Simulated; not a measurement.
# Quasiparticle gap of Ge5F2 (fluorine-terminated (110) film, 5 layers), part 2 of 3

Wanted: the gap of Ge5F2 (fluorine-terminated (110) film, 5 layers) with a many-body correction, and the time that it takes.

PBEsol, then G0W0 on it, plane waves, PAW. Known limits of the many-body steps: finite bands, screening cutoff and k mesh; no spin-orbit coupling in G0W0.

So far. Step 2 (Relaxing the structure): The program's warnings for this run: xc potential rough in thin density. Step 3 (The PBEsol band structure): Over mesh and path the gap is 0.550 eV, from k = Γ to k = (0.000, 0.100, 0.000). The least direct gap found is 0.565 eV, at k = Γ. The program's warnings for this run: xc potential rough in thin density.

### 4. G0W0 on the 4×4×1 mesh

G0W0 replaces the xc potential by a self-energy built once from the orbitals of the start. Levels are corrected in the window of bands that the input names, at points of the mesh.

This step: G0W0 on PBEsol, plane waves, PAW; PAW set soft_1.

Input file input.yaml:

```yaml
crystal:
  lattice:
    - [4.000810168, 0.0, 0.0]
    - [0.0, 5.658, 0.0]
    - [0.0, 0.0, 44.8]
  atoms:
    - { symbol: Ge, position: [0.0, 0.0034739222, 0.4107775823] }
    - { symbol: Ge, position: [0.0, 0.7500228169, 0.4553454924] }
    - { symbol: Ge, position: [0.5, 0.4999771831, 0.4553454924] }
    - { symbol: Ge, position: [0.5, 0.2465260778, 0.4107775823] }
    - { symbol: Ge, position: [0.0, 0.0002228646, 0.5] }
    - { symbol: Ge, position: [0.0, 0.7500228169, 0.5446545076] }
    - { symbol: Ge, position: [0.5, 0.4999771831, 0.5446545076] }
    - { symbol: Ge, position: [0.5, 0.2497771354, 0.5] }
    - { symbol: Ge, position: [0.0, 0.0034739222, 0.5892224177] }
    - { symbol: Ge, position: [0.5, 0.2465260778, 0.5892224177] }
    - { symbol: F, position: [0.0, 0.8185065345, 0.3796490739] }
    - { symbol: F, position: [0.5, 0.4314934655, 0.3796490739] }
    - { symbol: F, position: [0.0, 0.8185065345, 0.6203509261] }
    - { symbol: F, position: [0.5, 0.4314934655, 0.6203509261] }
  periodic: [true, true, false]
kpoints:
  mp_grid: { grid: [4, 4, 1] }
hamiltonian:
  xc: pbesol
  pseudopotentials: { kind: paw, paw: { folder: soft_1 }, xc_functional: pbe }
scf:
  occupations: { method: fixed }
  convergence: { dr2_threshold: 1.0e-10 }
gw:
  n_empty_bands: 1495
  ecut_chi: 75.0
  qp_bands: [v4, c4]
  qp_kpoints: band_edges
  screening: { model: contour_deformation }
```

The run is started by

```bash
dft run input.yaml --threads 3 --pin off --max-ram 92160MiB --backend cuda --events-out ev --progress --plain --runs-dir out --devices 1 --max-vram 13GiB
```

Numbers of over 12 decimals in the logs are rounded to 6 here.

What it wrote:

```text
GPUs: using 1 of 1 available (devices: 1).
[...]
GPU FFT provider: cuFFT
GPU libraries: cuBLAS 13.8.2, cuFFT 12.4.0, cuSOLVER 12.3.4
Crystal: 14 atoms, lattice volume = 1014.119 Å³
Basis set: ecut = 420 eV, 19939 PW (Γ)
Bands: 101, of which v1, the nominal top of the filled ones, is band 84 counted from 1 (83 counted from 0)
Symmetry: 8 space group operations
[...]
k-points: 9 of 16
[...]
GPU buffer pool allocated for 324000 grid points (all kernels)
[...]
SCF iter   1: F=—  HF=-45738.885579 eV  |F-HF|=—  |Δ(HF+E_count)|=         —  Δρ=3.48e-2  dr2=1.21e1  ethr=3.10e-3  ⟨swp⟩=5.7  Hψ=3649  notcnv=0  defer=126
[...]
SCF iter  13: F=-45735.950281 eV  HF=-45735.950281 eV  |F-HF|=1.09e-10  |Δ(HF+E_count)|=  4.37e-11  Δρ=7.18e-8  dr2=3.63e-11  ethr=1.00e-12  ⟨swp⟩=17.8  Hψ=5794  notcnv=0
SCF 1 converged in 13 iterations: F = -45735.950281 eV  dr2 = 3.63e-11
[...]
the band table was solved once the SCF had ended and its energy, with any forces and stress, was formed, with the checks that follow a solve (4458 applications of the Hamiltonian). They found nothing against the state; the energy, forces and stress were not computed again (output.eigenvalues in the input reference)
[...]
WARN: eigensolver did not converge (k=6): 2 band(s) unlocked after 6 eigensolves, warm-restarted (20 sweeps on the last) at ethr=2.66e-11 eV (storage-precision floor; scheduled 1.00e-12 eV) (lowest unlocked band 1582, counted from 0; max residual 3.43e-4 eV among the unlocked bands, 3.43e-4 eV over every band; other slots of this pass that fall short are told together in one closing line; warning suppressed until the next SCF loop or pass starts)
G₀W₀ screening: q 1/9
[... further progress lines ...]
SCF converged after 13 iterations
Free energy (F): -45735.950281 eV
[...]
Internal energy: -45735.950281 eV  (E = F + TS)
E sigma→0 (E₀):  -45735.950281 eV
Fermi energy:    -6.727724 eV
[...]
--- Band table (eV; the first three rows and the last of 9) ---
  k-point 0: bands = [... 80 lower, -7.7864, -7.7564, -7.0490, -6.7277, -6.1668, -5.8090, -5.2625, -4.9027, ... 13 higher]
  k-point 1: bands = [... 80 lower, -7.7739, -7.7632, -7.3546, -7.3074, -6.1161, -5.7290, -5.5329, -5.1460, ... 13 higher]
  k-point 2: bands = [... 80 lower, -8.1985, -8.1133, -7.6796, -7.5809, -6.1183, -6.0849, -5.4622, -5.2162, ... 13 higher]
  k-point 8: bands = [... 80 lower, -8.4034, -8.4034, -8.3633, -8.3633, -5.7586, -5.7586, -4.0785, -4.0785, ... 13 higher]
  ° read free of the cell's end (the report's vacuum.weakly_bound_levels)
--- G₀W₀: contour deformation, 7 samples at zero and on the imaginary axis and 1 off it, 16 q-points, 1495 empty bands' worth ---
  eigenvalues of the whole cell's RPA ε∞ on this k-mesh (on a slab, of 1 + 4πα/V) = 1.2248, 3.9033, 25.1481; static W/v taken at q = 0 is 0.270690
  band pass: the eigensolver left bands unlocked in 1 slot; of largest residual, k=6: 1 band unlocked, the lowest band 1583 (counted from 1), max residual 1.67e-4 eV over all its bands; `*` marks the rows of those k-points, and any row can be off: every row's sums read bands of every k-point
  bands read: the sum over 1579 bands ends inside a degenerate multiplet in 3 slots, whose members it reads at an even weight; the widest, k=6: bands 1579 to 1580 (counted from 1) at 1/2 each
  gw.qp_kpoints: band_edges: 6 of 9 stored k-points solved, in 1 pass; an edge of the gap read off the rows below is read off those points alone
    valence top: of the k-points left out ik 4 came nearest to being solved in a further pass, in band 84 (counted from 1, as in the quasiparticle table): it holds the edge there only if its correction is more favourable than any solved in that band by at least 1.131 eV; those differ by 0.102 eV
    conduction bottom: of the k-points left out ik 4 came nearest to being solved in a further pass, in band 85 (counted from 1, as in the quasiparticle table): it holds the edge there only if its correction is more favourable than any solved in that band by at least 0.517 eV; those differ by 0.469 eV
  `?` marks the rows in doubt; gw_qp.tsv's column doubts and the gw_qp event give each row's grounds
    ik  band        ε_KS         Σx   Σc(E_QP)       V_xc       Z   E_QP_lin       E_QP  E_QP is
     0    81     -7.7864   -14.7303     0.7785   -13.7682  0.6856    -7.9743    -7.9700  root
     0    82     -7.7564   -17.1361     1.8095   -14.9848  0.6881    -8.1220    -8.0982  root
     0    83     -7.0490   -16.9680     1.4482   -15.2237  0.6711    -7.3594    -7.3451  root
     0    84     -6.7277   -16.1402     1.0459   -14.8390  0.6874    -6.9934    -6.9831  root
     0    85     -6.1668   -13.9530    -3.3641   -17.9449  0.6901    -5.5161    -5.5390  root ?
     0    86     -5.8090    -7.3505    -3.7859   -11.2949  0.6942    -5.6472    -5.6506  root
     0    87     -5.2625    -7.6827    -3.8743   -11.7874  0.6877    -5.0441    -5.0322  root
     0    88     -4.9027    -8.0371    -3.7243   -11.9779  0.6879    -4.6793    -4.6862  root
     1    81     -7.7739   -16.4526     1.5994   -14.5456  0.6601    -8.0835    -8.0815  root
     1    82     -7.7632   -16.5187     1.3192   -14.9790  0.6811    -7.9906    -7.9838  root
     1    83     -7.3546   -16.6815     1.4967   -14.8789  0.6736    -7.6778    -7.6605  root
     1    84     -7.3074   -17.2311     1.6395   -15.2733  0.6740    -7.6448    -7.6257  root
     1    85     -6.1161    -9.6598    -3.4350   -13.3783  0.6936    -5.8192    -5.8327  root
     1    86     -5.7290   -10.7093    -3.5804   -14.6705  0.6858    -5.3257    -5.3482  root
     1    87     -5.5329    -8.2297    -3.7609   -12.1932  0.6930    -5.3241    -5.3302  root
     1    88     -5.1460    -8.6569    -3.8018   -12.7414  0.6673    -4.8584    -4.8633  root
     2    81     -8.1985   -15.4028     1.4905   -13.6313  0.6760    -8.4927    -8.4796  root
     2    82     -8.1133   -16.3336     1.4634   -14.6108  0.6784    -8.3833    -8.3727  root
     2    83     -7.6796   -18.2884     2.1447   -15.7768  0.6613    -8.0805    -8.0465  root
     2    84     -7.5809   -18.1513     2.0389   -15.7550  0.6666    -7.9650    -7.9383  root
     2    85     -6.1183   -10.7101    -3.1997   -14.1852  0.6909    -5.8307    -5.8430  root
     2    86     -6.0849   -10.7932    -3.4800   -14.6415  0.6932    -5.6879    -5.7166  root
     2    87     -5.4622    -9.2495    -3.6333   -13.1357  0.7550    -5.1758    -5.2093  root
     2    88     -5.2162    -8.0920    -3.6878   -11.9804  0.6795    -5.0110    -5.0156  root
     3    81     -8.9092   -18.2010     2.5419   -15.2569  0.6495    -9.3490    -9.3113  root
     3    82     -8.5350   -18.0437     2.2948   -15.3934  0.6620    -8.9175    -8.8906  root
     3    83     -8.4209   -15.7539     1.5245   -13.9397  0.6725    -8.7246    -8.7106  root
     3    84     -7.9937   -16.7390     1.5521   -14.9191  0.6774    -8.2726    -8.2616  root
     3    85     -5.6998    -8.3001    -3.5179   -12.0162  0.6938    -5.4963    -5.5017  root
     3    86     -5.2562    -8.3336    -3.6288   -12.1579  0.6789    -5.0590    -5.0608  root
     3    87     -4.5675   -11.5421    -3.8787   -15.8790  0.6774    -4.0521    -4.1093  root
     3    88     -4.3183    -8.0210    -3.9520   -12.2328  0.6775    -4.0490    -4.0585  root
     6    81     -9.0262   -18.8627     2.7684   -15.6754  0.6492    -9.4661    -9.4449  root *
     6    82     -9.0262   -18.8627     2.7684   -15.6754  0.6492    -9.4661    -9.4449  root *
     6    83     -8.5239   -17.2172     2.0187   -14.8655  0.6688    -8.8774    -8.8569  root *
     6    84     -8.5239   -17.2172     2.0187   -14.8655  0.6688    -8.8774    -8.8569  root *
     6    85     -5.3863    -8.4283    -3.5145   -12.1014  0.6937    -5.2242    -5.2276  root *
     6    86     -5.3863    -8.4283    -3.5145   -12.1014  0.6937    -5.2242    -5.2276  root *
     6    87     -5.2658    -7.9672    -3.6491   -11.7843  0.6953    -5.0941    -5.0978  root *
     6    88     -5.2658    -7.9672    -3.6491   -11.7843  0.6953    -5.0941    -5.0978  root *
     8    81     -8.4034   -17.6838     2.1121   -15.2366  0.6662    -8.7598    -8.7385  root
     8    82     -8.4034   -17.6838     2.1121   -15.2366  0.6662    -8.7598    -8.7385  root
     8    83     -8.3633   -15.9895     1.5003   -14.2106  0.6756    -8.6547    -8.6420  root
     8    84     -8.3633   -15.9895     1.5003   -14.2106  0.6756    -8.6547    -8.6420  root
     8    85     -5.7586   -11.1351    -3.3041   -14.7713  0.6916    -5.4065    -5.4265  root
     8    86     -5.7586   -11.1351    -3.3041   -14.7713  0.6916    -5.4065    -5.4265  root
     8    87     -4.0785    -9.8311    -4.0308   -14.2450  0.6758    -3.6640    -3.6955  root
     8    88     -4.0785    -9.8311    -4.0308   -14.2450  0.6758    -3.6640    -3.6955  root
```

Elapsed: 3 min, on 1 × NVIDIA H100 80GB HBM3 (shared by 6 runs) with 3 threads of AMD EPYC 7R13 (Zen 3), shared host; peak memory 9.7 GiB; 5 min of CPU time.

Numbers from this step:

| Item | Value |
| --- | --- |
| bands summed | 1579 |
| plane waves in the screening matrix | 1437 |
| q-points in the mesh | 16 |
| G0W0 gap over the corrected points | 1.140 eV |
| k of the valence top | 0, 0, 0 |
| k of the conduction bottom | 0, -0.5, 0 |
| starting gap on the mesh | 0.5609 eV |
| Z at the valence top | 0.6874 |
| Z at the conduction bottom | 0.6909 |
| least direct G0W0 gap over the corrected points | 1.332 eV |

Over 6 of 9 irreducible mesh points the G0W0 gap is 1.140 eV, from k = Γ to k = (0.000, -0.500, 0.000). The PBEsol gap of this run on the mesh is 0.561 eV. Other states bound it: the two that bound the G0W0 gap lie 0.609 eV apart in PBEsol, so state for state the correction is 1.140 − 0.609 = +0.531 eV, while gap against gap it is 1.140 − 0.561 = +0.579 eV. The start of this run differs from the step before in mesh (6×4×1 and 4×4×1). The program's warnings for this run: eigensolver not converged. The program marks 1 of the 48 corrected levels as in doubt (Σc rises), neither edge state among them.

Labels follow the order of the start: v1 is the top filled band, c1 the lowest empty one; levels that stay degenerate share a row, the window can cut a multiplet, doubted levels are not marked in this list, bands outside the window were not corrected, and the list may be a part of the corrected levels. The levels before and after the correction (eV, zero at the valence-band top of each column):

```tsv
	conduction bottom	valence top
Kohn-Sham	0.56	0.00
G0W0	1.14	0.00
```

```tsv
	level	occupation	energy (eV)
Kohn-Sham	Γ v3	2	-1.029
Kohn-Sham	Γ v2	2	-0.321
Kohn-Sham	Γ v1	2	0.000
Kohn-Sham	Γ c1	0	0.561
Kohn-Sham	Γ c2	0	0.919
Kohn-Sham	Γ c3	0	1.465
Kohn-Sham	(0 -0.5 0) v3	2	-1.386
Kohn-Sham	(0 -0.5 0) v2	2	-0.952
Kohn-Sham	(0 -0.5 0) v1	2	-0.853
Kohn-Sham	(0 -0.5 0) c1	0	0.609
Kohn-Sham	(0 -0.5 0) c2	0	0.643
Kohn-Sham	(0 -0.5 0) c3	0	1.265
G0W0	Γ v3	2	-1.115
G0W0	Γ v2	2	-0.362
G0W0	Γ v1	2	0.000
G0W0	Γ c1	0	1.444
G0W0	Γ c2	0	1.332
G0W0	Γ c3	0	1.951
G0W0	(0 -0.5 0) v3	2	-1.390
G0W0	(0 -0.5 0) v2	2	-1.063
G0W0	(0 -0.5 0) v1	2	-0.955
G0W0	(0 -0.5 0) c1	0	1.140
G0W0	(0 -0.5 0) c2	0	1.267
G0W0	(0 -0.5 0) c3	0	1.774
```

The parts of the quasiparticle energy for the two states that bound the G0W0 gap, in eV on the run's own scale (QP = start + Σx + Σc − Vxc, with Σc at the quasiparticle energy):

```tsv
edge	k	band	start	Σx	Σc	Vxc	Z	QP
valence top	Γ	84	−6.728	−16.140	1.046	−14.839	0.687	−6.983
conduction bottom	(0.000, -0.500, 0.000)	85	−6.118	−10.710	−3.200	−14.185	0.691	−5.843
```

(Continued in part 3 of 3.)

[Paths, hosts, dates, memory and timing lines, banners, echoed tables and standing remarks are left out of the program output.]

[Logs are printed without paths, hosts, clocks, repeated set-up lines and the standing remarks that a program may print on its own settings, such as how far it seeks lower states.]

[Runs of the session that timed out or met a known fault of the program may be left out.]

[Cells called generated may have been cut or substituted from an entry of the Crystallography Open Database or the Materials Project.]

[Hosts, paths, dates, database ids (printed as entryN), source tags and the programs' standing remarks are cut or masked in the printed files.]
